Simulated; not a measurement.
# linear Sn chain: one chain at several levels of theory

Aim: how far do the period, the moment and the conductance of the linear Sn chain depend on the functional, the datasets and spin-orbit coupling, and at what cost?

Main program and level: unnamed code; DFT PBE, plane waves, PAW; relaxation of a chain's period, in the first sound run; inputs show where later runs differ.

## Step 1: The starting structure

The cell holds 1 atom: 1 Sn. Cell: a = 7.500 Å, b = 7.500 Å, c = 2.585 Å, α = 90.0°, β = 90.0°, γ = 90.0°. Vacuum lies along a and b. The structure's axis is c.

## Step 2: Relaxation of atoms and period, level PBE, cutoff 420 eV

Band widths follow the bond lengths, so the chain is relaxed first. The atoms and the third cell vector are free; the box across stays fixed as vacuum. Moments are seeded so that a magnetic state can form if it lies lower. A Fermi-Dirac smearing is set since the result may be a metal. The pressure printed is a third of the stress's trace over the whole box, vacuum included; only the stress along the axis is relaxed.

File input.yaml:

```yaml
crystal:
  lattice:
    - [7.5, 0.0, 0.0]
    - [0.0, 7.5, 0.0]
    - [0.0, 0.0, 2.5854]
  atoms:
    - { symbol: Sn, position: [0.5, 0.5, 0.0], spin: 0.5 }
magnetization:
  spin_polarized: true
kpoints:
  mp_grid: { grid: [1, 1, 31] }
scf:
  occupations: { method: fermi_dirac, width: 0.05 }
hamiltonian:
  xc: pbe
relax:
  cell: { fix: [a, b, alpha, beta, gamma] }
  max_steps: 60
```

Run with:

```
> dft run input.yaml --threads 4 --pin off --max-ram 8192MiB --backend cpu --events-out ev --progress --plain --runs-dir out
```

Numbers of over 12 decimals in the logs are rounded to 6 here.

Log:

```text
Engine: dft, aarch64-unknown-linux-gnu
Pseudopotentials: kind: paw
Pseudopotential: Sn, paw, valence charge 14, recommended cutoff 420 eV (normal), Sn.paw
Functional definition: PBE
  parameter kappa = 0.804
  parameter beta = 0.066725
  exchange = pbe_x(kappa = kappa, mu = beta*pi^2/3)
  correlation = pbe_c(beta = beta)
Crystal: 1 atoms, lattice volume = 145.429 Å³
Basis set: ecut = 420 eV, 2857 PW (Γ), exchange–correlation on 108×108×36 points (8 copies of the dense FFT grid, shifted against one another)
Bands: 12, of which v1, the nominal top of the filled ones, is band 7 counted from 1 (6 counted from 0)
Symmetry: 16 space group operations
Space group: P4/mmm (ITA 123), of the structure as read, at distance tolerance 5.3e-5 Å
Magnetic group: BNS 123.339 (UNI 999), of the structure as read, at distance tolerance 5.3e-5 Å
k-points: 16 of 31
Non-local potential: Sn, projectors of the file, l = 0: 2, l = 1: 2, l = 2: 2, l = 3: 2
PAW form: soft (Blöchl's): semilocal exchange-correlation on the pseudo side does not see the compensation charge
PAW one-centre angular grid: Sn, 590 points (default); XC on 64 Gauss nodes
Initial density: superposition of atomic densities (neutral atoms: chi_scale 0, normalization atom)
Starting moments: Σ|m| = 0.5 μB on 1 of 1 site
Initial wavefunctions: pseudopotential atomic-orbital guess
Functional: x = pbe(κ = 0.804, μ = 0.219515), c = pbe(β = 0.066725)
iter 1 solved again at ethr=1.22e-3 eV; its pass at ethr=3.10e-3 eV (dr2=1.71e-1 eV) is discarded
SCF iter   1: F=—  HF=-6022.777890 eV  |F-HF|=—  |Δ(HF+E_count)|=         —  Δρ=1.18e-2 (↑1.18e-2 ↓1.14e-2)  dr2=1.73e-1  dr2_m=1.57e-1  M=0.055 μB ∫|m|=0.055 μB  β_m=0.30  ethr=1.22e-3  ⟨swp⟩=1.0  Hψ=3439  notcnv=0
preconditioner: auto → none  [insulator: Δε(μ)=0.212 eV  Ē_g=8.920 eV  σ=0.050 eV  W_gap=0.52  n_scr=12 (ndim 8)  ℏωp=6.2 eV  f_vac=0.606  D(μ)=0.83/eV (n_scr^D=4)  ε∞_Penn≈1.5]
SCF iter   2: F=—  HF=-6022.749550 eV  |F-HF|=—  |Δ(HF+E_count)|=   2.83e-2  Δρ=8.21e-3 (↑8.21e-3 ↓7.99e-3)  dr2=6.13e-2  dr2_m=7.86e-2  M=0.046 μB ∫|m|=0.046 μB  β_m=0.30  ethr=1.22e-3  ⟨swp⟩=2.0  Hψ=494  notcnv=0
SCF iter   3: F=—  HF=-6022.735923 eV  |F-HF|=—  |Δ(HF+E_count)|=   1.36e-2  Δρ=5.55e-3 (↑5.35e-3 ↓5.55e-3)  dr2=1.01e-3  dr2_m=3.93e-2  M=0.038 μB ∫|m|=0.038 μB  β_m=0.30  ethr=4.38e-4  ⟨swp⟩=2.7  Hψ=659  notcnv=0
SCF iter   4: F=—  HF=-6022.739874 eV  |F-HF|=—  |Δ(HF+E_count)|=   3.95e-3  Δρ=3.93e-3 (↑3.76e-3 ↓3.93e-3)  dr2=1.52e-4  dr2_m=1.96e-2  M=0.032 μB ∫|m|=0.032 μB  β_m=0.30  ethr=7.23e-6  ⟨swp⟩=2.6  Hψ=673  notcnv=0
SCF iter   5: F=—  HF=-6022.741907 eV  |F-HF|=—  |Δ(HF+E_count)|=   2.03e-3  Δρ=2.76e-3 (↑2.68e-3 ↓2.76e-3)  dr2=1.02e-5  dr2_m=9.85e-3  M=0.026 μB ∫|m|=0.026 μB  β_m=0.30  ethr=1.09e-6  ⟨swp⟩=2.3  Hψ=589  notcnv=0
SCF iter   6: F=—  HF=-6022.742928 eV  |F-HF|=—  |Δ(HF+E_count)|=   1.02e-3  Δρ=1.92e-3 (↑1.92e-3 ↓1.92e-3)  dr2=3.33e-7  dr2_m=4.93e-3  M=0.022 μB ∫|m|=0.022 μB  β_m=0.30  ethr=7.31e-8  ⟨swp⟩=1.9  Hψ=540  notcnv=0
SCF iter   7: F=—  HF=-6022.743462 eV  |F-HF|=—  |Δ(HF+E_count)|=   5.35e-4  Δρ=1.36e-3 (↑1.36e-3 ↓1.36e-3)  dr2=6.47e-8  dr2_m=2.48e-3  M=0.018 μB ∫|m|=0.018 μB  β_m=0.30  ethr=2.38e-9  ⟨swp⟩=2.6  Hψ=659  notcnv=0
Mixer restart at iter 7: flushing history
spin-set hold released at iteration 7 (site moments contracting): the magnetisation degrees of freedom join the quasi-Newton model from the next iteration; the mixer history was flushed
SCF iter   8: F=—  HF=-6022.743747 eV  |F-HF|=—  |Δ(HF+E_count)|=   2.85e-4  Δρ=9.68e-4 (↑9.68e-4 ↓9.68e-4)  dr2=2.88e-8  dr2_m=1.25e-3  M=0.015 μB ∫|m|=0.015 μB  β_m=0.65  ethr=4.62e-10  ⟨swp⟩=2.9  Hψ=676  notcnv=0
SCF iter   9: F=—  HF=-6022.744094 eV  |F-HF|=—  |Δ(HF+E_count)|=   3.47e-4  Δρ=4.27e-5 (↑4.27e-5 ↓4.27e-5)  dr2=1.48e-9  dr2_m=2.43e-6  M=0.005 μB ∫|m|=0.005 μB  β_m=0.82  ethr=2.06e-10  ⟨swp⟩=3.5  Hψ=888  notcnv=0
SCF iter  10: F=—  HF=-6022.744107 eV  |F-HF|=—  |Δ(HF+E_count)|=   1.35e-5  Δρ=2.27e-5 (↑2.27e-5 ↓2.26e-5)  dr2=4.45e-10  dr2_m=6.86e-7  M=0.003 μB ∫|m|=0.003 μB  β_m=0.91  ethr=1.06e-11  ⟨swp⟩=5.2  Hψ=1238  notcnv=0
SCF iter  11: F=—  HF=-6022.744112 eV  |F-HF|=—  |Δ(HF+E_count)|=   4.37e-6  Δρ=1.66e-6 (↑1.56e-6 ↓1.66e-6)  dr2=3.74e-9  dr2_m=2.65e-9  M=0.000 μB ∫|m|=0.000 μB  β_m=0.94  ethr=3.18e-12  ⟨swp⟩=5.2  Hψ=1239  notcnv=0
SCF iter  12: F=—  HF=-6022.744112 eV  |F-HF|=—  |Δ(HF+E_count)|=   1.82e-8  Δρ=7.34e-7 (↑7.26e-7 ↓7.34e-7)  dr2=3.10e-9  dr2_m=5.83e-11  M=0.000 μB ∫|m|=0.000 μB  β_m=0.76  ethr=3.18e-12  ⟨swp⟩=4.0  Hψ=1014  notcnv=0
SCF iter  13: F=-6022.744112 eV  HF=-6022.744112 eV  |F-HF|=3.37e-11  |Δ(HF+E_count)|=   1.58e-9  Δρ=9.84e-8 (↑9.70e-8 ↓9.84e-8)  dr2=3.91e-13  dr2_m=1.26e-11  M=0.000 μB ∫|m|=0.000 μB  ethr=3.18e-12  ⟨swp⟩=3.0  Hψ=966  notcnv=0
WARN: the starting moments were not kept: the SCF closed with an absolute magnetisation of 4.9e-6 μB, where they sum to 0.5 μB in size (1 site). That is at most 0.1 of that sum. Measured as dr2_m measures the in/out step, that magnetisation stands 1.8e-12 eV from none, at or under the dr2_threshold of 1.0e-7 eV: it is no larger than a step whose dr2_m would equal this threshold. The system may hold no moment; this SC [...]
SCF 1 converged in 13 iterations: F = -6022.744112 eV  dr2 = 3.91e-13
  greatest PAW one-centre occupation: 0.991 electrons in one spin orbital (limit 2), on the Sn atom at site 0 (counted from 0), in its partial waves of l = 2
relax step   1: F+E_penalty+E_count = -6022.74411169 eV  Δ(F+E_penalty+E_count) = +0.000e0 eV  max|allowed force component| = 0.000e0 eV/Å  Δτ_max = 0.0000 Å  P = +1.419 GPa  Ω = 145.429 Å³  fix = [a, b, alpha, beta, gamma]  reactions: a +0.250, b +0.250 GPa  (13 SCF iters, dr2 threshold 1.00e-7 eV, accepted)
Crystal: 1 atoms, lattice volume = 152.518 Å³
Basis set: ecut = 420 eV, 3033 PW (Γ), exchange–correlation on 108×108×36 points (8 copies of the dense FFT grid, shifted against one another)
Initial density: handed on by an earlier stage of this run
Starting moments: Σ|m| = 0.5 μB on 1 of 1 site; this step starts from the density that it was given
Initial wavefunctions: those handed on with the density
iter 1 solved again at ethr=4.38e-5 eV; its pass at ethr=3.10e-3 eV (dr2=6.13e-3 eV) is discarded
SCF iter   1: F=—  HF=-6022.827630 eV  |F-HF|=—  |Δ(HF+E_count)|=         —  Δρ=8.92e-4 (↑8.09e-4 ↓8.92e-4)  dr2=6.41e-3  dr2_m=2.40e-4  M=-0.007 μB ∫|m|=0.007 μB  β_m=0.30  ethr=4.38e-5  ⟨swp⟩=1.5  Hψ=3295  notcnv=0
[...]
SCF iter   7: F=-6022.830549 eV  HF=-6022.830549 eV  |F-HF|=9.42e-10  |Δ(HF+E_count)|=   5.33e-9  Δρ=4.95e-7 (↑4.80e-7 ↓4.95e-7)  dr2=9.75e-12  dr2_m=3.32e-10  M=-0.000 μB ∫|m|=0.000 μB  β_m=0.98  ethr=6.67e-12  ⟨swp⟩=1.5  Hψ=1110  notcnv=0
iter 8 did not close the SCF: its close was put off for a magnetic moment that had not settled (scf_convergence_deferred on its scf_iter line)
SCF iter   8: F=-6022.830549 eV  HF=-6022.830549 eV  |F-HF|=1.80e-10  |Δ(HF+E_count)|=   2.78e-9  Δρ=2.14e-7 (↑2.06e-7 ↓2.14e-7)  dr2=9.36e-12  dr2_m=5.99e-11  M=-0.000 μB ∫|m|=0.000 μB  β_m=0.99  ethr=1.00e-12  ⟨swp⟩=1.0  Hψ=1128  notcnv=0
SCF iter   9: F=-6022.830549 eV  HF=-6022.830549 eV  |F-HF|=0.00e0  |Δ(HF+E_count)|=  6.02e-10  Δρ=1.38e-8 (↑1.38e-8 ↓1.35e-8)  dr2=5.33e-13  dr2_m=8.75e-14  M=-0.000 μB ∫|m|=0.000 μB  ethr=1.00e-12  ⟨swp⟩=1.0  Hψ=1123  notcnv=0
the starting moments were not kept: the SCF closed with an absolute magnetisation of 1.9e-6 μB, where they sum to 0.5 μB in size (1 site). That is at most 0.1 of that sum. Measured as dr2_m measures the in/out step, that magnetisation stands 2.8e-13 eV from none, at or under the dr2_threshold of 1.0e-7 eV: it is no larger than a step whose dr2_m would equal this threshold.
SCF 3 converged in 9 iterations: F = -6022.830549 eV  dr2 = 5.33e-13
relax step   3: F+E_penalty+E_count = -6022.83054933 eV  Δ(F+E_penalty+E_count) = -4.706e-3 eV  max|allowed force component| = 0.000e0 eV/Å  Δτ_max = 0.0000 Å  P = +0.333 GPa  Ω = 153.895 Å³  energy of the carried Pulay correction = -5.425e-4 eV  fix = [a, b, alpha, beta, gamma]  reactions: a +0.247, b +0.247 GPa  (9 SCF iters, dr2 threshold 1.00e-7 eV, accepted)
[...]
relax step   4: F+E_penalty+E_count = -6022.82170628 eV  Δ(F+E_penalty+E_count) = +8.843e-3 eV  max|allowed force component| = 0.000e0 eV/Å  Δτ_max = 0.0000 Å  P = -0.216 GPa  Ω = 160.585 Å³  energy of the carried Pulay correction = -9.614e-4 eV  fix = [a, b, alpha, beta, gamma]  (8 SCF iters, dr2 threshold 1.00e-7 eV, rejected (line search))
[...]
relax step   5: F+E_penalty+E_count = -6022.83530192 eV  Δ(F+E_penalty+E_count) = -4.753e-3 eV  max|allowed force component| = 0.000e0 eV/Å  Δτ_max = 0.0000 Å  P = +0.228 GPa  Ω = 155.962 Å³  energy of the carried Pulay correction = -6.728e-4 eV  fix = [a, b, alpha, beta, gamma]  reactions: a +0.243, b +0.243 GPa  (9 SCF iters, accepted)
[...]
relax step   6: F+E_penalty+E_count = -6022.83574090 eV  Δ(F+E_penalty+E_count) = -4.390e-4 eV  max|allowed force component| = 0.000e0 eV/Å  Δτ_max = 0.0000 Å  P = +0.156 GPa  Ω = 156.794 Å³  energy of the carried Pulay correction = -7.251e-4 eV  fix = [a, b, alpha, beta, gamma]  reactions: a +0.242, b +0.242 GPa  (7 SCF iters, dr2 threshold 9.83e-8 eV, accepted)
Basis set: ecut = 420 eV, 3129 PW (Γ), exchange–correlation on 108×108×40 points (8 copies of the dense FFT grid, shifted against one another)
Initial wavefunctions: pseudopotential atomic-orbital guess (no wavefunctions were taken with the density)
iter 1 solved again at ethr=7.35e-7 eV; its pass at ethr=3.10e-3 eV (dr2=1.03e-4 eV) is discarded
SCF iter   1: F=—  HF=-6022.836257 eV  |F-HF|=—  |Δ(HF+E_count)|=         —  Δρ=2.37e-5 (↑2.37e-5 ↓2.37e-5)  dr2=7.69e-7  dr2_m=8.24e-12  M=-0.000 μB ∫|m|=0.000 μB  β_m=0.30  ethr=7.35e-7  ⟨swp⟩=2.8  Hψ=3650  notcnv=0
preconditioner: auto → none  [insulator: Δε(μ)=0.199 eV  Ē_g=8.155 eV  σ=0.050 eV  W_gap=0.67  n_scr=12 (ndim 8)  ℏωp=5.9 eV  f_vac=0.627  D(μ)=1.28/eV (n_scr^D=8)  ε∞_Penn≈1.5]
SCF iter   2: F=—  HF=-6022.836257 eV  |F-HF|=—  |Δ(HF+E_count)|=   3.43e-7  Δρ=1.61e-5 (↑1.61e-5 ↓1.61e-5)  dr2=3.14e-7  dr2_m=5.72e-12  M=-0.000 μB ∫|m|=0.000 μB  β_m=0.54  ethr=5.49e-9  ⟨swp⟩=2.3  Hψ=603  notcnv=0
SCF iter   3: F=—  HF=-6022.836258 eV  |F-HF|=—  |Δ(HF+E_count)|=   8.13e-7  Δρ=2.59e-6 (↑2.59e-6 ↓2.59e-6)  dr2=8.39e-9  dr2_m=1.74e-12  M=-0.000 μB ∫|m|=0.000 μB  β_m=0.65  ethr=2.24e-9  ⟨swp⟩=2.4  Hψ=612  notcnv=0
SCF iter   4: F=—  HF=-6022.836258 eV  |F-HF|=—  |Δ(HF+E_count)|=   3.03e-8  Δρ=2.13e-7 (↑2.13e-7 ↓2.11e-7)  dr2=1.18e-10  dr2_m=5.63e-13  M=-0.000 μB ∫|m|=0.000 μB  β_m=0.65  ethr=5.99e-11  ⟨swp⟩=2.0  Hψ=482  notcnv=0
SCF iter   5: F=-6022.836258 eV  HF=-6022.836258 eV  |F-HF|=7.28e-12  |Δ(HF+E_count)|=   1.25e-8  Δρ=5.32e-8 (↑5.32e-8 ↓4.98e-8)  dr2=7.17e-12  dr2_m=2.63e-13  M=-0.000 μB ∫|m|=0.000 μB  ethr=1.00e-12  ⟨swp⟩=6.3  Hψ=1522  notcnv=0
the starting moments were not kept: the SCF closed with an absolute magnetisation of 2.3e-6 μB, where they sum to 0.5 μB in size (1 site). That is at most 0.1 of that sum. Measured as dr2_m measures the in/out step, that magnetisation stands 3.4e-13 eV from none, at or under the dr2_threshold of 1.0e-11 eV: it is no larger than a step whose dr2_m would equal this threshold.
SCF 7 converged in 5 iterations: F = -6022.836258 eV  dr2 = 7.17e-12
relax step   7: F+E_penalty+E_count = -6022.83625792 eV  Δ(F+E_penalty+E_count) = -5.170e-4 eV  max|allowed force component| = 0.000e0 eV/Å  Δτ_max = 0.0000 Å  P = +0.152 GPa  Ω = 156.794 Å³  fix = [a, b, alpha, beta, gamma]  reactions: a +0.240, b +0.240 GPa  stress off target by 2.45e-2 GPa on what of the cell is left free  SCF on the basis re-selected at this cell (its energy is not comparable with the rows above)  (5 SCF iters)
basis re-selected at this cell: Δ(F+E_penalty+E_count) = -5.170e-4 eV, ΔP = -0.004 GPa vs the last step (what re-selecting the basis moved, of the pressure what is left beyond the Pulay correction that the steps carried, after the strain that the cell walked since its last selection, with what the two solves' SCF thresholds leave and, on support functions, any second-order correction that the steps lacked; it is no measure of the basis error at this ecutwfc). The dense FFT grid was sized anew with the basis: this SCF ran on 54×54×20 points, the steps before it on 54×54×18, so part of this shift can come from that change (see relax.cell in the input reference). [rest of the remark cut]
SCF converged after 5 iterations
Magnetization: -0.0000 μB (7.0000 up, 7.0000 down)
Absolute magnetization: 0.0000 μB (∫|ρ↑−ρ↓|, with the PAW one-centre terms)
Spin contamination: 0.0000 ħ² per cell (⟨S²⟩ above its minimum at these occupations)
Per-site moments (μB) at R_I (Å): [(-5.897996608651764e-7, 1.149821)]
Free energy (F): -6022.836258 eV
Harris-Foulkes:  -6022.836258 eV  (|F-HF|=7.28e-12)
Internal energy: -6022.825862 eV  (E = F + TS)
E sigma→0 (E₀):  -6022.831060 eV
Entropy (-TS):   -0.010396 eV (-10.396 meV/atom)
Fermi energy:    -1.733841 eV
--- Per-component energies (eV) ---
  E_band       = -251.262215
  E_kinetic    = 185.120001
  E_local      = -2477.335024  (includes V_loc(G=0)·N_el)
  E_nonlocal   = -32.695258
  E_hartree    = 1260.196326
  E_xc         = -381.322214
  E_vxc        = -94.078564  (∫ρ·V_xc dr)
  E_paw        = -4134.637834  (= ΣΔE_a)
  E_vpaw       = -352.666033  (= ΣTr[D̂ρ^β])
  E_aug_tail   = -0.000000  (compensation charges beyond the density's cutoff)
  E_ewald      = -442.151859
  E_smearing   = -0.010396  (= −TS)
  E_closure    = 0.000000  (closes the sum)
  Σ components = -6022.836258   (vs F -6022.836258, Δ=0.00e0)
--- Forces (eV/Å), atoms counted from 1 ---
  atom   1  Sn     0.00000000    -0.00000000     0.00000000
  max |Σ_I F_I| component: 9.47e-29 eV/Å
--- Stress (GPa, compression-positive) ---
        0.240371       0.000000       0.000000
        0.000000       0.240371       0.000000
        0.000000       0.000000      -0.024524
  P = ⅓ Tr σ = 0.1521 GPa (1.521 kbar)
--- Relaxed structure (6 steps of the walk, 5 accepted, 1 SCFs on fresh bases) ---
  F+E_penalty+E_count = -6022.83625792 eV   max|allowed force component| = 0.000e0 eV/Å   (the final SCF, on the basis selected at the relaxed cell)
  cell:  # Å, volume = 156.7938 Å³
    - [7.5, 0.0, 0.0]
    - [0.0, 7.5, 0.0]
    - [0.0, 0.0, 2.787445]
  atoms:
    - { symbol: Sn, position: [0.5, 0.5, 0.0] }
```

Run time: 7.6 s. Hardware: 4 threads of Arm Neoverse V2, shared host; peak memory 0.4 GiB.

Step by step:

```csv
step,energy less that of the first step (eV),largest force component (eV/Å),pressure (GPa),volume (Å³)
1,0.0000,0.0000,1.42,145.43
2,-0.0817,0.0000,0.37,152.52
3,-0.0864,0.0000,0.33,153.89
4,-0.0776,0.0000,-0.22,160.58
5,-0.0912,0.0000,0.23,155.96
6,-0.0916,0.0000,0.16,156.79
7*,-0.0921,0.0000,0.15,156.79
```

Relaxation steps marked * repeat the geometry before them on a plane-wave basis chosen anew for their cell, so energy and pressure can jump there. Relaxation step 4 was tried and not accepted.

```csv
cell as run,before,after,change
c (Å),2.585,2.787,+7.8 %
```

Final coordinates:

```xyz
1
Lattice="7.5000 0.0000 0.0000 0.0000 7.5000 0.0000 0.0000 0.0000 2.7874" Properties=species:S:1:pos:R:3
Sn    3.7500    3.7500    0.0000
```

Numbers from this step:

| Property | Result |
| --- | --- |
| energy at zero smearing | -6022.8311 eV |
| cell length along the wire | 2.787 Å |

The cell's length comes to 2.787 Å with no moment.

(Continued in part 2 of 4.)

[Logs are printed without paths, hosts, clocks, repeated set-up lines and the standing remarks that a program may print on its own settings, such as how far it seeks lower states.]

[Hosts, paths, dates, database ids (printed as entryN), source tags and the programs' standing remarks are cut or masked in the printed files.]
